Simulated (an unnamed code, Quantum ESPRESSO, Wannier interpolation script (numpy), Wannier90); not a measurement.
# free-standing square Ni monolayer, spacing 2.976 A: Hall conductivities by two programs, part 2 of 2

Aim: run one cell of free-standing square Ni monolayer, spacing 2.976 A through two programs and see how far the Hall conductivities agree.

unnamed code, and Quantum ESPRESSO with Wannier90; PBE, plane waves, spinors with spin–orbit coupling; Wannier interpolation.

So far. Step 4 (Sums over the zone): On the meshes from coarse to fine the spin Hall component z:xy at 300 K reads 0.407, 0.409 and 0.409 (hbar/e) e²/h. The last step changes it by under 1 %, so at the Fermi energy the sum has settled for this model. Step 5 (Self-consistent run, Quantum ESPRESSO): The run ends ferromagnetic, in the typed pattern.

### Step 8. Wannier90

Level of this step: PBE plane-wave DFT on spinors with spin-orbit coupling, PseudoDojo norm-conserving fully relativistic potentials; Wannier functions (Wannier90).

The subspace is chosen for smoothness across the zone with the frozen states kept; with no localisation steps the functions are the projections of the trial orbitals on that subspace.

Input file w.win:

```
num_wann = 18
num_bands = 81
exclude_bands = 1-8
dis_win_max = 23.65
dis_froz_max = 0.33
dis_num_iter = 40
dis_conv_tol = 1e-7
dis_mix_ratio = 0.8
num_iter = 0
conv_tol = 1e-6
conv_window = 4
num_print_cycles = 50
guiding_centres = true
spinors = true
spn_formatted = true
write_u_matrices = true
begin projections
f=0.000000,0.000000,0.500000:s;p;d
end projections
begin unit_cell_cart
ang
 2.97600000 0.00000000 0.00000000
 0.00000000 2.97600000 0.00000000
 0.00000000 0.00000000 14.00000000
end unit_cell_cart
begin atoms_frac
Ni 0.00000000 0.00000000 0.50000000
end atoms_frac
mp_grid = 5 5 1
begin kpoints
 0.0000000000 0.0000000000 0.0000000000
 0.0000000000 0.2000000000 0.0000000000
 0.0000000000 0.4000000000 0.0000000000
 ... (the rest of the uniform mesh)
end kpoints
```

Launch:

```sh
> OMP_NUM_THREADS=1 mpirun -n 2 wannier90.x w > wannier90.out
```

What it wrote:

```text
[excerpt: banners, tables of k-points and intermediate centres left out]
                                    SYSTEM
                                    ------
                              Lattice Vectors (Ang)
                    a_1     2.976000   0.000000   0.000000
                    a_2     0.000000   2.976000   0.000000
                    a_3     0.000000   0.000000  14.000000
                   Unit Cell Volume:     123.99206  (Ang^3)
                        Reciprocal-Space Vectors (Ang^-1)
                    b_1     2.111285   0.000000   0.000000
[...]
 All done: wannier90 exiting
```

Wannier90's subspace iteration was stopped at its cap, which is common practice; the check of the interpolation is the first test of the model.

Numbers from this step:

```
gauge-invariant spread : 14.54 Å²
diagonal spread        : 1.38e-5 Å²
off-diagonal spread    : 9.184 Å²
total spread           : 23.73 Å²
```

Interpolated by postw90 (geninterp) along a path through the zone, the model misses the run's bands near the Fermi energy by 11 meV r.m.s. (99 meV at most).

### Step 9. Berry-phase sums

The same sums are made on Wannier90's model.

A script takes Wannier90's subspace and gauge as they are, with no iterations of its own, and reads the exact spin matrices. Pairs of states closer than 0.02 eV are damped in the spin and orbital sums (the key broadening serves the optics alone). Meshes are rounded to multiples of the Wannier mesh, and the results are averaged over the point group, which imposes its zeros and equalities. The cell holds 14.0 Å along the normal, vacuum included. Logs give S/cm of that cell; tables and results give the sheet's conductance, and components with a current or field along the normal have no meaning. The axis is that of the majority spin, which the programs print as a positive magnetization.

Input file berry.in:

```
seed = w
model = wannier90
reduce_mesh = true
fermi_energy = -2.67092
temperature = 300
threads = 2
electrons = 10
moments = 0.000 -0.000 1.020
meshes = 55 55 1  115 115 1  175 175 1
outer_window = -6.15 23.65
frozen_window = -6.15 0.33
broadening = 0.1
plane = -0.5 -0.5 -0.0  1 0 0  0 1 0
plane_points = 61
node_window = 0.2
node_mesh = 14
```

Launch:

```sh
> python berry.py berry.in
```

What it wrote:

```text
Wannier interpolation of Berry-phase quantities

 bands 81, functions 18, k-points 25 (5 5 1), neighbours 6
 states in the outer window: 76 to 80; frozen: 12 to 14
 subspace: Omega_I = 14.5431 A^2 [...]; least singular value of the projections 4.10e-01; [...]; share on the trial orbitals 0.9544
 total spread 23.7270 A^2
   n      centre (A)                     spread (A^2)
   1    0.0000    0.0000    7.0000     2.0398
   2    0.0000    0.0000    7.0000     2.0546
   3    0.0000    0.0000    7.0000     2.9397
   4    0.0000    0.0000    7.0000     2.9796
   5    0.0000    0.0000    7.0000     2.1585
   6    0.0000    0.0000    7.0000     2.1944
[...]
sums are averaged over 16 operations of the point group (8 with time reversal)
 Fermi level of the model for 10 electrons at 300 K: -2.6761 eV (-5 meV from the typed one)
 model ready after 1 s

 anomalous Hall conductivity at the Fermi level (S/cm)
   mesh            T = 0: yz          zx          xy    |  T: yz          zx          xy       seconds   points summed
   55   55    1          0.0         0.0       561.9  |         0.0         0.0       495.1       0.8      3025
  115  115    1          0.0         0.0       545.2  |         0.0         0.0       487.4       0.6      1950
  175  175    1          0.0         0.0       509.4  |         0.0         0.0       486.4       1.2      4275
 mesh 55 55 1: spin Hall z:xy x:yz y:zx     213.9      -0.4       5.6; orbital     252.2     -57.7    -199.9; Nernst   0.000   0.000   2.367
 mesh 115 115 1: spin Hall z:xy x:yz y:zx     213.7      -0.4       5.8; orbital     252.9     -57.7    -200.3; Nernst   0.000   0.000   2.410
 mesh 175 175 1: spin Hall z:xy x:yz y:zx     212.6      -0.4       5.8; orbital     252.5     -57.7    -200.1; Nernst   0.000   0.000   2.420
 largest part removed by the averaging on the shifted mesh 55 55 1 (noise of model and mesh): ahc 0, shc 1, ohc 2

 at the Fermi level, T = 300 K: states below 10.000, density of states 8.913 /eV a cell
 anomalous Nernst conductivity yz zx xy (A/(m K)):     0.000     0.000     2.420
 plasma energies xx yy zz (eV):    2.527    2.527    0.000
 spin moment of the model (muB):    0.000    0.000    1.017
 orbital moment about the atoms (muB):   0.0000   0.0000   0.2744
 spin Hall conductivity ((hbar/e) S/cm); rows current, columns field
   x         0.0        0.0        0.0
             0.0        0.0       -0.4
             0.0       -5.8        0.0
   y         0.0        0.0        0.4
             0.0        0.0        0.0
             5.8        0.0        0.0
   z         0.0      212.6        0.0
          -212.6        0.0        0.0
             0.0        0.0        0.0
 orbital (atom-centred) Hall conductivity ((hbar/e) S/cm); rows current, columns field
   x         0.0        0.0        0.0
             0.0        0.0      -57.7
             0.0      200.1        0.0
   y         0.0        0.0       57.7
             0.0        0.0        0.0
          -200.1        0.0        0.0
   z         0.0      252.5        0.0
          -252.5        0.0        0.0
             0.0        0.0        0.0
[...]
curvature map on 61 x 61 points: largest |Omega| x y z (A^2)        0.0        0.0      144.7

 touching points of neighbouring bands within 0.2 eV: 33 found (0 s; the search isn't exhaustive)
    k (fractional)              lower band  E-EF (eV)  Chern number
   0.4414   0.1523   0.0000        9      -0.043 line or unresolved
   0.1523   0.4414   0.0000        9      -0.043 line or unresolved
  -0.2806   0.0876   0.0000       11       0.015 line or unresolved
   0.0876  -0.2806   0.0000       11       0.015 line or unresolved
   0.1553  -0.4183   0.0000        9      -0.049 line or unresolved
  -0.4183   0.1553   0.0000        9      -0.049 line or unresolved
   0.2537   0.2004   0.0000       10      -0.132 line or unresolved
  -0.2670  -0.0710   0.0000       11       0.028 line or unresolved
  -0.0710  -0.2670   0.0000       11       0.028 line or unresolved
  -0.2066   0.2387   0.0000       10      -0.137 line or unresolved
   0.2387  -0.2066   0.0000       10      -0.137 line or unresolved
   0.0914   0.2857   0.0000       11       0.012 line or unresolved
   0.2857   0.0914   0.0000       11       0.012 line or unresolved
  -0.3498  -0.1932   0.0000       10      -0.074 line or unresolved
  -0.1931  -0.3498   0.0000       10      -0.074 line or unresolved
  -0.4804  -0.1494   0.0000        9      -0.037 line or unresolved
  -0.1494  -0.4804   0.0000        9      -0.037 line or unresolved
   0.2487   0.0098   0.0000       11       0.057 line or unresolved
   0.0098   0.2487   0.0000       11       0.057 line or unresolved
  -0.0929   0.2883   0.0000       11       0.011 line or unresolved
   0.2883  -0.0929   0.0000       11       0.011 line or unresolved
  -0.3476   0.1746   0.0000       10      -0.082 line or unresolved
   0.1746  -0.3476   0.0000       10      -0.082 line or unresolved
   0.0011   0.3896   0.0000        8      -0.106 line or unresolved
   0.3896   0.0011   0.0000        8      -0.106 line or unresolved
   0.1748   0.3506   0.0000       10      -0.080 line or unresolved
   0.3506   0.1748   0.0000       10      -0.080 line or unresolved
  -0.1755   0.3418   0.0000       10      -0.086 line or unresolved
   0.3418  -0.1755   0.0000       10      -0.086 line or unresolved
  -0.0056   0.3920   0.0000        9      -0.072 line or unresolved
   0.3920  -0.0056   0.0000        9      -0.072 line or unresolved
  -0.4437  -0.1520   0.0000        9      -0.043 line or unresolved
  -0.1520  -0.4437   0.0000        9      -0.043 line or unresolved

 done after 4 s
```

The job ended after 4.7 s (2 threads; peak memory 0.13 GiB).

The model follows the run's bands within 1.5 eV of the Fermi energy to 11 meV r.m.s. and 99 meV at worst, inside the 50 and 400 meV that were set as limits.

On the meshes from coarse to fine the Hall conductance at 300 K reads 1.789, 1.761 and 1.758 e²/h. The last step changes it by under 1 %, so at the Fermi energy the sum has settled for this model.

On the meshes from coarse to fine the spin Hall component z:xy at 300 K reads 0.773, 0.772 and 0.768 (hbar/e) e²/h. The last step changes it by under 1 %, so at the Fermi energy the sum has settled for this model.

### Step 10. Side by side

Potentials: norm-conserving in the unnamed code, norm-conserving in Quantum ESPRESSO (the same PseudoDojo files). Cutoffs 1070 and 1129.3 eV, self-consistent meshes 7×7×1 and 7×7×1, smearing 0.05 and 0.05 eV.

```csv
quantity,unnamed code,Quantum ESPRESSO
"Hall conductivity, xy (e²/h)",1.219,1.758
spin Hall conductivity ((hbar/e) e²/h),0.409,0.768
"miss along the path near the Fermi energy, r.m.s. (eV)",0.01537,0.0113
```

The runs together. Anomalous Hall conductivity against shift of the Fermi energy, zero at the neutral filling:

```csv
shift of the Fermi energy (eV),unnamed code (e²/h),Quantum ESPRESSO (e²/h)
-1.50,1.53,-0.109
-1.35,-0.957,-1.76
-1.20,-1.93,-0.551
-1.05,-0.805,-0.395
-0.95,-0.348,-0.574
-0.80,-0.935,-0.767
-0.65,-2.02,-1.78
-0.50,-0.636,-0.799
-0.35,0.531,0.053
-0.20,1.22,1.23
-0.05,1.46,2.25
0.00,1.22,1.76
0.05,1.14,1.13
0.20,0.659,0.387
0.35,0.204,0.215
0.50,0.129,0.141
0.65,0.093,0.1
0.80,0.07,0.074
0.95,0.054,0.057
1.05,0.047,0.049
1.20,0.038,0.04
1.35,0.032,0.033
1.50,0.027,0.029
```

### Step 11. Summary of results

- Hall conductivity, xy, the unnamed code: 1.219 e²/h
- Hall conductivity, xy, Quantum ESPRESSO: 1.758 e²/h
- spin Hall conductivity, the unnamed code: 0.409 (hbar/e) e²/h
- spin Hall conductivity, Quantum ESPRESSO: 0.768 (hbar/e) e²/h

The Hall conductivities, 1.22 and 1.76, differ by 31 % of the larger, more than the last mesh step of either sum. The cause can lie in the models or in the self-consistent states themselves; these runs don't tell which. The spin Hall conductivities, 0.409 and 0.768, differ by 47 % of the larger, more than the last mesh step of either sum. The cause can lie in the models or in the self-consistent states themselves; these runs don't tell which. In doubt for the unnamed code: the Hall value (on a common mesh the model from a second program gives 1.76 against 1.22 for one component) and the spin Hall value (on a common mesh the model from a second program gives 0.768 against 0.409 for one component). A shift of the Fermi energy by ±0.1 eV moves the largest component of the unnamed-code model between 1.09 and 1.77 e²/h. In doubt for Quantum ESPRESSO: the Hall value (on a common mesh the model from a second program gives 1.22 against 1.76 for one component) and the spin Hall value (on a common mesh the model from a second program gives 0.409 against 0.768 for one component). Over the scan the two curves (xy) lie furthest apart at a shift of -1.45 eV (1.02 against -1.08), which is 93 % of the larger curve's peak. Both models are summed by one script on like meshes, so this tests the states and the Wannier functions, not the sum. The spin operators differ too: projected for the unnamed code, exact for Quantum ESPRESSO. From the self-consistent run with spin–orbit coupling to the sums, without any relaxation, topology or separate path step: 13 core-minutes on shared hosts (the first; also minimised its own functions). The self-consistent runs give net moments of 0.97 and 0.99 μB a cell. In the results only the spin Hall component with the spin along the moments is given; where spin–orbit splittings are small, it also hangs on the damping of close pairs (0.02 eV here). Only the intrinsic part is computed; wherever there are carriers, scattering adds side-jump and skew parts of either sign. The typed magnetic state was kept; it was not shown to be the lowest, and a real sample may order otherwise. The atoms were not relaxed.

[Logs and program files are shortened in this print: banners, set-up blocks, solver, clock and traceback lines can be left out without a mark of their own.]

[Logs are printed without paths, hosts, clocks, repeated set-up lines and the standing remarks that a program may print on its own settings, such as how far it seeks lower states.]

[Hosts, paths, dates, database ids (printed as entryN), source tags and the programs' standing remarks are cut or masked in the printed files.]

[Where a cell is said to come from a database of computed structures, the database is the Materials Project.]

[Lattice constants of own cells that a recipe calls measured were typed without a cited source.]

[This study's Quantum ESPRESSO runs used version 7.5.]
